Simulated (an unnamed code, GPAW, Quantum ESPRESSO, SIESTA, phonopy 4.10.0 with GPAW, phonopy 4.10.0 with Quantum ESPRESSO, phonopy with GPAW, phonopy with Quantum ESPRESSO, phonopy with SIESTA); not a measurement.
# NaY (Pm-3m): phonons from several programs

How far do programs and bases agree on the phonons of NaY (Pm-3m)?

Calculated with Quantum ESPRESSO 7.5; DFT LDA, plane waves, GBRV ultrasoft pseudopotentials (first level).

This is a report of a sequence of runs, with most program output left out.

The structure was built from a prototype and need not be the compound's stable phase.

## (1) The starting structure

Symmetry: Pm-3m, No. 221, cubic system. The conventional cell has a = 4.051 Å, b = 4.051 Å, c = 4.051 Å, α = 90.00°, β = 90.00°, γ = 90.00°. Na has 8 Y at 3.51 Å nearest. Y has 8 Na at 3.51 Å nearest. Farther neighbours are not listed.

## (2) A probe with smearing

A cheap run with smearing and empty bands tells whether the crystal has a gap, which sets the smearing width and the k meshes later on.

This step: DFT PBEsol, scalar-relativistic, plane waves, PAW; PAW set soft_1 (unnamed code).

File input.yaml:

```yaml
crystal:
  lattice:
    - [4.05141951, 0.0, 0.0]
    - [0.0, 4.05141951, 0.0]
    - [0.0, 0.0, 4.05141951]
  atoms:
    - { symbol: Na, position: [0.0, 0.0, 0.0] }
    - { symbol: "Y", position: [0.5, 0.5, 0.5] }
kpoints:
  mp_grid: { grid: [4, 4, 4] }
hamiltonian:
  xc: pbesol
  pseudopotentials: { kind: paw, paw: { folder: soft_1 }, xc_functional: pbe }
scf:
  occupations: { method: gaussian, width: 0.1 }
output:
  forces: true
  stress: true
  eigenvalues: true
```

The run is started by

```console
$ dft run input.yaml --threads 4 --pin off --max-ram 17408MiB --backend cpu --events-out ev --progress --plain --runs-dir out
```

Elapsed: 1.8 s, on 4 threads of Arm Neoverse V1, shared host; peak memory 0.33 GiB; 1.7 s of CPU time.

Numbers from this step:

```
pressure          : -1.740 GPa
volume per atom   : 33.25 Å³
gap on the k-mesh : 0 eV
```

No gap opens on this mesh, so smearing is kept; the start stands at -1.7 GPa.

## (3) Relaxing the cell, Quantum ESPRESSO LDA

A level has its own equilibrium cell, which is sought here; levels that aren't relaxed below take the first one's cell. Plane waves with GBRV ultrasoft potentials: the basis doesn't move with the atoms and converges with the cutoff.

This step: DFT LDA, plane waves, GBRV ultrasoft pseudopotentials (Quantum ESPRESSO 7.5).

File relax.py:

```python
import os
import numpy as np
from ase.io import read, write
from ase.calculators.espresso import Espresso, EspressoProfile
from ase.constraints import FixSymmetry
from ase.optimize import BFGS
from ase.filters import FrechetCellFilter

def calculator(label):
    return Espresso(profile=EspressoProfile(command='mpirun -n 4 pw.x -nk 4', pseudo_dir=os.path.abspath('pseudo')), directory=label,
                    pseudopotentials={'Na': 'Na.upf', 'Y': 'Y.upf'}, kpts=(10, 10, 10),
                    input_data=dict(ecutwfc=61.0, ecutrho=366.0, occupations='smearing', smearing='fd', degauss=0.00735, conv_thr=1e-10,
                                    mixing_beta=0.7, electron_maxstep=200, tprnfor=True, tstress=True))

atoms = read('POSCAR')
atoms.set_constraint(FixSymmetry(atoms, symprec=1e-3))
atoms.calc = calculator('relax')
opt = BFGS(FrechetCellFilter(atoms), trajectory='relax.traj')
if not opt.run(fmax=0.002, steps=80):
    raise RuntimeError('relaxation not converged')
print('cell', atoms.cell.cellpar().round(4), 'volume per atom', round(atoms.get_volume() / len(atoms), 4))
```

File POSCAR:

```
Na Y 
 1.0000000000000000
     4.0514195099999997    0.0000000000000000    0.0000000000000000
     0.0000000000000000    4.0514195099999997    0.0000000000000000
     0.0000000000000000    0.0000000000000000    4.0514195099999997
 Na  Y  
   1   1
Direct
  0.0000000000000000  0.0000000000000000  0.0000000000000000
  0.5000000000000000  0.5000000000000000  0.5000000000000000
```

The run is started by

```console
$ python relax.py
```

The steps of the relaxation:

| step | energy less that of the first step (eV) | volume (Å³) |
| --- | --- | --- |
| 1 | 0.0000 | 66.50 |
| 2 | -0.0129 | 65.70 |
| 3 | -0.0690 | 58.01 |
| 4 | -0.0701 | 58.87 |
| 5 | -0.0701 | 58.79 |

| conventional cell, symmetrised | before | after | change |
| --- | --- | --- | --- |
| a (Å) | 4.051 | 3.888 | -4.0 % |
| b (Å) | 4.051 | 3.888 | -4.0 % |
| c (Å) | 4.051 | 3.888 | -4.0 % |
| volume (Å³/atom) | 33.25 | 29.40 | -11.6 % |

The relaxed structure:

```
CELL_PARAMETERS angstrom
3.88844 0.00000 0.00000
0.00000 3.88844 0.00000
0.00000 0.00000 3.88844
ATOMIC_POSITIONS crystal
Na 0.00000 0.00000 0.00000
Y 0.50000 0.50000 0.50000
```

Numbers from this step:

```
volume per atom : 29.40 Å³
```

The cutoff is raised for this step, since the stress converges more slowly than the forces and a low one would shrink the cell.

## (4) Displaced cells, Quantum ESPRESSO LDA (own cell)

Moving one atom of a 2×2×2 supercell by 0.02 Å and reading all forces gives a row of force constants; symmetry keeps the number of cells small.

File forces.py:

```python
import os
import numpy as np
from ase.io import read, write
from ase.calculators.espresso import Espresso, EspressoProfile
from glob import glob

def calculator(label):
    return Espresso(profile=EspressoProfile(command='mpirun -n 4 pw.x -nk 4', pseudo_dir=os.path.abspath('pseudo')), directory=label,
                    pseudopotentials={'Na': 'Na.upf', 'Y': 'Y.upf'}, kpts=(4, 4, 4),
                    input_data=dict(ecutwfc=45.0, ecutrho=270.0, occupations='smearing', smearing='fd', degauss=0.00735, conv_thr=1e-10,
                                    mixing_beta=0.7, electron_maxstep=200, tprnfor=True, tstress=False))

forces = []
for name in sorted(glob('POSCAR-*')):
    atoms = read(name, format='vasp')
    atoms.calc = calculator(name.replace('POSCAR', 'disp'))
    forces.append(atoms.get_forces())
    print(name, 'energy', round(atoms.get_potential_energy(), 6), 'eV  largest force', round(float(abs(forces[-1]).max()), 5), 'eV/A', flush=True)
np.save('forces.npy', np.array(forces))
```

File POSCAR:

```
Na Y 
 1.0000000000000000
     3.8884444000000009    0.0000000000000000    0.0000000000000000
     0.0000000000000000    3.8884444000000009    0.0000000000000000
     0.0000000000000000    0.0000000000000000    3.8884444000000009
 Na  Y  
   1   1
Direct
  0.0000000000000000  0.0000000000000000  0.0000000000000000
  0.5000000000000000  0.5000000000000000  0.5000000000000000
```

File displace.py:

```python
import phonopy
from phonopy.interface.calculator import read_crystal_structure, write_supercells_with_displacements

cell, info = read_crystal_structure('POSCAR', interface_mode='vasp')
ph = phonopy.Phonopy(cell, supercell_matrix=[2, 2, 2], primitive_matrix='P')
ph.generate_displacements(distance=0.02)
write_supercells_with_displacements('vasp', ph.supercell, ph.supercells_with_displacements)
ph.save('phonopy_disp.yaml')
print(len(ph.supercells_with_displacements), 'displaced supercells of', len(ph.supercell), 'atoms')
```

The run is started by

```console
$ python displace.py
$ python forces.py
```

The largest force component is 0.049 eV/Å. The forces are taken at 45 Ry, well under the cutoff of the relaxation, so they carry a larger basis error.

## (5) From forces to phonons, Quantum ESPRESSO LDA (own cell)

Forces over shifts give the constants, symmetry fills in the rest, and the drift of the forces is removed so that the acoustic modes vanish at Γ. Only wavevectors that fit the supercell are exact.

File phonons.py:

```python
import numpy as np
import phonopy

ph = phonopy.load('phonopy_disp.yaml', produce_fc=False, is_nac=False)
f = np.load('forces.npy')
ph.forces = f - f.mean(axis=1, keepdims=True)
ph.produce_force_constants()
ph.symmetrize_force_constants()
ph.run_mesh([2, 2, 2], is_gamma_center=True)
for q, w, x in zip(ph.mesh.qpoints, ph.mesh.weights, ph.mesh.frequencies):
    print('q', np.round(q, 4), 'weight', w, 'THz', np.round(x, 3))
ph.run_mesh([15, 15, 15], is_gamma_center=True)
ph.run_thermal_properties(temperatures=[100, 300], cutoff_frequency=0.05)
for t, F, S, C in zip(*ph.thermal_properties.thermal_properties):
    print(f'T {t:.0f} K  F {F:.3f} kJ/mol  S {S:.3f} J/K/mol  Cv {C:.3f} J/K/mol')
```

The run is started by

```console
$ python phonons.py
```

Worked out from the results:

```yaml
share_of_modes_beyond_3i_cm_minus1_on_the_dense_interpolated_mesh: 0.0018
lowest_frequency_on_the_path: -10.26 cm⁻¹
highest_optical_zone_centre_mode_no_lo_to_term: 189 cm⁻¹
lowest_optical_zone_centre_mode: 189 cm⁻¹
lowest_mode_on_the_q_mesh_acoustic_ones_at_the_zone_centre_apart: 34.09 cm⁻¹
```

No LO-TO term; unit eigenvectors of the mass-weighted matrix. The modes at Γ (shares of kinetic energy by element, %):

| mode | frequency (cm⁻¹) | symmetry | Na % | Y % |
| --- | --- | --- | --- | --- |
| 1 | 0.0 | T1u | 21 | 79 |
| 2 | 0.0 | T1u | 21 | 79 |
| 3 | 0.0 | T1u | 21 | 79 |
| 4 | 189.0 | T1u | 79 | 21 |
| 5 | 189.0 | T1u | 79 | 21 |
| 6 | 189.0 | T1u | 79 | 21 |

Displacements in mode 4 (189.0 cm⁻¹), the largest set to 1:
```
Na1  0.00  0.00  1.00
Y2   0.00  0.00 -0.26
```

Frequencies (cm⁻¹) at each irreducible wavevector; negative means imaginary. Frequencies by wavevector:

| q (fractions) | star | mode 1 | mode 2 | mode 3 | mode 4 | mode 5 | mode 6 |
| --- | --- | --- | --- | --- | --- | --- | --- |
| 0 0 0 | 1 | 0 | 0 | 0 | 189 | 189 | 189 |
| -0.5 0 0 | 3 | 75.06 | 82.86 | 82.86 | 166.6 | 166.6 | 168.8 |
| -0.5 -0.5 0 | 3 | 34.09 | 34.09 | 79.41 | 169.5 | 188.1 | 188.1 |
| -0.5 -0.5 -0.5 | 1 | 110 | 110 | 110 | 169.9 | 169.9 | 169.9 |

Phonopy, no LO-TO term. The phonon branches at the labelled points (cm⁻¹):

| point | branch 1 | branch 2 | branch 3 | branch 4 | branch 5 | branch 6 |
| --- | --- | --- | --- | --- | --- | --- |
| Γ | 0 | 0 | 0 | 189 | 189 | 189 |
| halfway | 50 | 54 | 54 | 180 | 180 | 180 |
| X | 75 | 83 | 83 | 167 | 167 | 169 |
| halfway | 56 | 60 | 81 | 168 | 178 | 180 |
| M | 34 | 34 | 79 | 170 | 188 | 188 |
| halfway | 7 | 68 | 83 | 169 | 174 | 188 |
| Γ | 0 | 0 | 0 | 189 | 189 | 189 |
| halfway | 60 | 60 | 82 | 171 | 180 | 180 |
| R | 110 | 110 | 110 | 170 | 170 | 170 |
| halfway | 67 | 67 | 90 | 169 | 180 | 180 |
| X | 75 | 83 | 83 | 167 | 167 | 169 |
| jump to R | 110 | 110 | 110 | 170 | 170 | 170 |
| halfway | 77 | 77 | 96 | 170 | 181 | 181 |
| M | 34 | 34 | 79 | 170 | 188 | 188 |

The phonon density of states has structure finer than the step of the table below, so its rows give means over 10 cm⁻¹, whole bins alone (the curve runs from -19.9 to 205 cm⁻¹). Peaks (cm⁻¹: height): Na 169.4: 0.181; Y 80.4: 0.108, 183.5: 0.0211.

Phonopy on the run's constants, 15x15x15 mesh, Gaussian sigma 2.0 cm-1. The phonon density of states by wavenumber; means over each step; values in 1/cm⁻¹/cell:

| wavenumber (cm⁻¹) | Na | Y |
| --- | --- | --- |
| -10 | 1.9e-4 | 7.5e-4 |
| 0 | 4.7e-5 | 1.8e-4 |
| 10 | 8.8e-4 | 0.00361 |
| 20 | 0.00129 | 0.00552 |
| 30 | 0.00291 | 0.0132 |
| 40 | 0.00382 | 0.0188 |
| 50 | 0.00461 | 0.0255 |
| 60 | 0.00497 | 0.0338 |
| 70 | 0.00503 | 0.0488 |
| 80 | 0.00333 | 0.0865 |
| 90 | 8.5e-4 | 0.0242 |
| 100 | 2.5e-4 | 0.00933 |
| 110 | 1.9e-5 | 0.00191 |
| 120 | 0 | 7.0e-7 |
| 130 | 0 | 0 |
| 140 | 0 | 0 |
| 150 | 0 | 0 |
| 160 | 0.00265 | 1.9e-5 |
| 170 | 0.127 | 0.00416 |
| 180 | 0.111 | 0.0171 |
| 190 | 0.0316 | 0.00689 |

The thermal lines of the log leave the imaginary modes out and are not taken as results.

The lowest mode on the 2×2×2 mesh, acoustic ones at Γ apart, lies at 34 cm⁻¹. Between the solved points the interpolation dips to 10i cm⁻¹, which a larger supercell would have to confirm.

## (6) Relaxing the cell, GPAW LDA

A level has its own equilibrium cell, which is sought here; levels that aren't relaxed below take the first one's cell. Plane waves don't move with the atoms and converge with the cutoff; the PAW setups add fixed atomic parts.

This step: DFT LDA, scalar-relativistic, plane waves, GPAW PAW setups (GPAW 26.7.0).

File relax.py:

```python
import os
import numpy as np
from ase.io import read, write
from gpaw import GPAW, PW, FermiDirac
from ase.constraints import FixSymmetry
from ase.optimize import BFGS
from ase.filters import FrechetCellFilter

def calculator(label):
    return GPAW(mode=PW(850), xc='LDA', kpts={'size': (12, 12, 12), 'gamma': True}, occupations=FermiDirac(0.1),
                convergence={'forces': 1e-4, 'density': 1e-7}, maxiter=200, txt=label + '.txt')

atoms = read('POSCAR')
atoms.set_constraint(FixSymmetry(atoms, symprec=1e-3))
atoms.calc = calculator('relax')
opt = BFGS(FrechetCellFilter(atoms), trajectory='relax.traj')
if not opt.run(fmax=0.002, steps=80):
    raise RuntimeError('relaxation not converged')
print('cell', atoms.cell.cellpar().round(4), 'volume per atom', round(atoms.get_volume() / len(atoms), 4))
```

POSCAR is that of step 4.

The run is started by

```console
$ mpirun -n 4 gpaw python relax.py
```

Little changed from the start: no atom moved by 0.005 Å and no cell edge by 0.1 %.

Worked out from the results:

* volume per atom: 29.46 Å³

Its volume is 0.2 % above that of the first level. The cutoff is raised for this step, since the stress converges more slowly than the forces and a low one would shrink the cell.

## (7) Displaced cells, GPAW LDA (own cell)

File forces.py:

```python
import os
import numpy as np
from ase.io import read, write
from gpaw import GPAW, PW, FermiDirac
from glob import glob
from ase.parallel import parprint, world

def calculator(label):
    return GPAW(mode=PW(650), xc='LDA', kpts={'size': (5, 5, 5), 'gamma': True}, occupations=FermiDirac(0.1),
                convergence={'forces': 1e-4, 'density': 1e-7}, maxiter=200, txt=label + '.txt')

forces = []
for name in sorted(glob('POSCAR-*')):
    atoms = read(name, format='vasp')
    atoms.calc = calculator(name.replace('POSCAR', 'disp'))
    forces.append(atoms.get_forces())
    parprint(name, 'energy', round(atoms.get_potential_energy(), 6), 'eV  largest force', round(float(abs(forces[-1]).max()), 5), 'eV/A', flush=True)
if world.rank == 0:
    np.save('forces.npy', np.array(forces))
```

File POSCAR:

```
Na Y 
 1.0000000000000000
     3.8911997999999977    0.0000000000000000    0.0000000000000000
     0.0000000000000000    3.8911997999999977    0.0000000000000000
     0.0000000000000000    0.0000000000000000    3.8911997999999977
 Na  Y  
   1   1
Direct
  0.0000000000000000  0.0000000000000000  0.0000000000000000
  0.5000000000000000  0.5000000000000000  0.5000000000000000
```

displace.py is that of step 4.

The run is started by

```console
$ python displace.py
$ mpirun -n 4 gpaw python forces.py
```

Numbers from this step:

```yaml
net_force_left_over_by_displaced_cell: 0, 0 eV/Å
```

The largest force component is 0.049 eV/Å. The forces are taken at 650 eV, well under the cutoff of the relaxation, so they carry a larger basis error.

## (8) From forces to phonons, GPAW LDA (own cell)

phonons.py is that of step 5.

The run is started by

```console
$ python phonons.py
```

Numbers from this step:

| Item | Value |
| --- | --- |
| lowest frequency on the path | -10.49 cm⁻¹ |
| highest optical zone-centre mode (no LO-TO term) | 188.4 cm⁻¹ |
| lowest optical zone-centre mode | 188.4 cm⁻¹ |
| lowest mode on the q mesh (acoustic ones at the zone centre apart) | 34.25 cm⁻¹ |

No LO-TO term; unit eigenvectors of the mass-weighted matrix. Modes at Γ, with each element's share of the kinetic energy:

| mode | frequency (cm⁻¹) | symmetry | Na % | Y % |
| --- | --- | --- | --- | --- |
| 1 | 0.0 | T1u | 21 | 79 |
| 2 | 0.0 | T1u | 21 | 79 |
| 3 | 0.0 | T1u | 21 | 79 |
| 4 | 188.4 | T1u | 79 | 21 |
| 5 | 188.4 | T1u | 79 | 21 |
| 6 | 188.4 | T1u | 79 | 21 |

Frequencies (cm⁻¹) at each irreducible wavevector; negative means imaginary. Frequencies by wavevector:

| q (fractions) | star | mode 1 | mode 2 | mode 3 | mode 4 | mode 5 | mode 6 |
| --- | --- | --- | --- | --- | --- | --- | --- |
| 0 0 0 | 1 | 0 | 0 | 0 | 188.4 | 188.4 | 188.4 |
| -0.5 0 0 | 3 | 74.76 | 82.67 | 82.67 | 166.1 | 166.1 | 168.2 |
| -0.5 -0.5 0 | 3 | 34.25 | 34.25 | 79.28 | 169.1 | 187.8 | 187.8 |
| -0.5 -0.5 -0.5 | 1 | 110 | 110 | 110 | 169.7 | 169.7 | 169.7 |

Phonopy, no LO-TO term. The phonon branches at the labelled points (cm⁻¹):

| point | branch 1 | branch 2 | branch 3 | branch 4 | branch 5 | branch 6 |
| --- | --- | --- | --- | --- | --- | --- |
| Γ | 0 | 0 | 0 | 188 | 188 | 188 |
| halfway | 50 | 54 | 54 | 179 | 179 | 180 |
| X | 75 | 83 | 83 | 166 | 166 | 168 |
| halfway | 55 | 60 | 81 | 168 | 178 | 179 |
| M | 34 | 34 | 79 | 169 | 188 | 188 |
| halfway | 7 | 68 | 82 | 168 | 174 | 187 |
| Γ | 0 | 0 | 0 | 188 | 188 | 188 |
| halfway | 60 | 60 | 82 | 171 | 180 | 180 |
| R | 110 | 110 | 110 | 170 | 170 | 170 |
| halfway | 67 | 67 | 90 | 169 | 179 | 180 |
| X | 75 | 83 | 83 | 166 | 166 | 168 |
| jump to R | 110 | 110 | 110 | 170 | 170 | 170 |
| halfway | 77 | 77 | 96 | 169 | 181 | 181 |
| M | 34 | 34 | 79 | 169 | 188 | 188 |

Phonopy on the run's constants, 15x15x15 mesh, Gaussian sigma 2.0 cm-1. The phonon density of states by wavenumber; read off at these points; values in 1/cm⁻¹/cell:

| wavenumber (cm⁻¹) | Na | Y |
| --- | --- | --- |
| -20 | 0 | 0 |
| -15 | 1.3e-5 | 4.9e-5 |
| -10 | 2.9e-4 | 0.00114 |
| -5 | 1.5e-4 | 5.8e-4 |
| 0 | 3.7e-5 | 1.4e-4 |
| 5 | 1.8e-5 | 6.2e-5 |
| 10 | 8.9e-4 | 0.00367 |
| 15 | 0.00158 | 0.00650 |
| 20 | 0.00130 | 0.00560 |
| 25 | 0.00131 | 0.00582 |
| 30 | 0.00329 | 0.0149 |
| 35 | 0.00332 | 0.0153 |
| 40 | 0.00409 | 0.0200 |
| 45 | 0.00441 | 0.0228 |
| 50 | 0.00448 | 0.0245 |
| 55 | 0.00489 | 0.0296 |
| 60 | 0.00483 | 0.0328 |
| 65 | 0.00547 | 0.0408 |
| 70 | 0.00487 | 0.0490 |
| 75 | 0.00484 | 0.0625 |
| 80 | 0.00343 | 0.108 |
| 85 | 0.00117 | 0.0491 |
| 90 | 9.9e-4 | 0.0227 |
| 95 | 4.1e-4 | 0.0126 |
| 100 | 2.7e-4 | 0.0093 |
| 105 | 8.7e-5 | 0.00535 |
| 110 | 1.0e-5 | 0.00149 |
| 115 | 0 | 1.6e-5 |
| 120 | 0 | 0 |
| 125 | 0 | 0 |
| 130 | 0 | 0 |
| 135 | 0 | 0 |
| 140 | 0 | 0 |
| 145 | 0 | 0 |
| 150 | 0 | 0 |
| 155 | 0 | 0 |
| 160 | 7.4e-5 | 0 |
| 165 | 0.0363 | 3.1e-4 |
| 170 | 0.178 | 0.00447 |
| 175 | 0.104 | 0.0101 |
| 180 | 0.119 | 0.0189 |
| 185 | 0.0949 | 0.0197 |
| 190 | 0.0117 | 0.00272 |
| 195 | 2.6e-5 | 4.3e-6 |
| 200 | 0 | 0 |

The thermal lines of the log leave the imaginary modes out and are not taken as results.

The highest mode goes from 189.0 cm⁻¹ in the first level to 188.4 cm⁻¹, in a cell 0.2 % larger. Between the solved points the interpolation dips to 10i cm⁻¹, which a larger supercell would have to confirm.

## (9) Side by side: Quantum ESPRESSO LDA GBRV ultrasoft 45 (own cell) and GPAW LDA 650 (own cell)

Modes are matched by rank at each shared wavevector, so modes of unlike symmetry can be paired where their order differs.

Numbers from this step:

* root-mean-square difference: 0.33 cm⁻¹
* largest difference: 0.56 cm⁻¹
* root-mean-square difference on the path: 0.3 cm⁻¹
* largest difference on the path: 0.6 cm⁻¹

The 12 of 21 modes that differ most. Frequencies side by side:

| q (reciprocal lattice) | mode | Quantum ESPRESSO LDA GBRV ultrasoft 45 (own cell) (cm⁻¹) | GPAW LDA 650 (own cell) (cm⁻¹) |
| --- | --- | --- | --- |
| 0 0 0 | 4 | 189 | 188.4 |
| 0 0 0 | 5 | 189 | 188.4 |
| 0 0 0 | 6 | 189 | 188.4 |
| -0.5 0 0 | 1 | 75.06 | 74.76 |
| -0.5 0 0 | 2 | 82.86 | 82.67 |
| -0.5 0 0 | 3 | 82.86 | 82.67 |
| -0.5 0 0 | 4 | 166.6 | 166.1 |
| -0.5 0 0 | 5 | 166.6 | 166.1 |
| -0.5 0 0 | 6 | 168.8 | 168.2 |
| -0.5 -0.5 0 | 4 | 169.5 | 169.1 |
| -0.5 -0.5 0 | 5 | 188.1 | 187.8 |
| -0.5 -0.5 0 | 6 | 188.1 | 187.8 |

Lines: Quantum ESPRESSO LDA GBRV ultrasoft 45 (own cell). The phonon branches at the labelled points (cm⁻¹):

(Unchanged from step 5.)

The same for GPAW LDA 650 (own cell):

| point | branch 1 | branch 2 | branch 3 | branch 4 | branch 5 | branch 6 |
| --- | --- | --- | --- | --- | --- | --- |
| Γ | 0 | 0 | 0 | 188 | 188 | 188 |
| X | 75 | 83 | 83 | 166 | 166 | 168 |
| M | 34 | 34 | 79 | 169 | 188 | 188 |
| Γ | 0 | 0 | 0 | 188 | 188 | 188 |
| R | 110 | 110 | 110 | 170 | 170 | 170 |
| X | 75 | 83 | 83 | 166 | 166 | 168 |
| R | 110 | 110 | 110 | 170 | 170 | 170 |
| M | 34 | 34 | 79 | 169 | 188 | 188 |

Differences on the mesh leave out the acoustic modes at Γ and count each listed wavevector once.

The largest difference on the solved modes is 0.56 cm⁻¹, 0.30 % of the first level's highest frequency.

(Part 1 of 2 ends here.)

[Host names and launcher messages were left out of these logs when they were recorded.]

[Logs are printed without paths, hosts, clocks, repeated set-up lines and the standing remarks that a program may print on its own settings, such as how far it seeks lower states.]

[Hosts, paths, dates, database ids (printed as entryN), source tags and the programs' standing remarks are cut or masked in the printed files.]
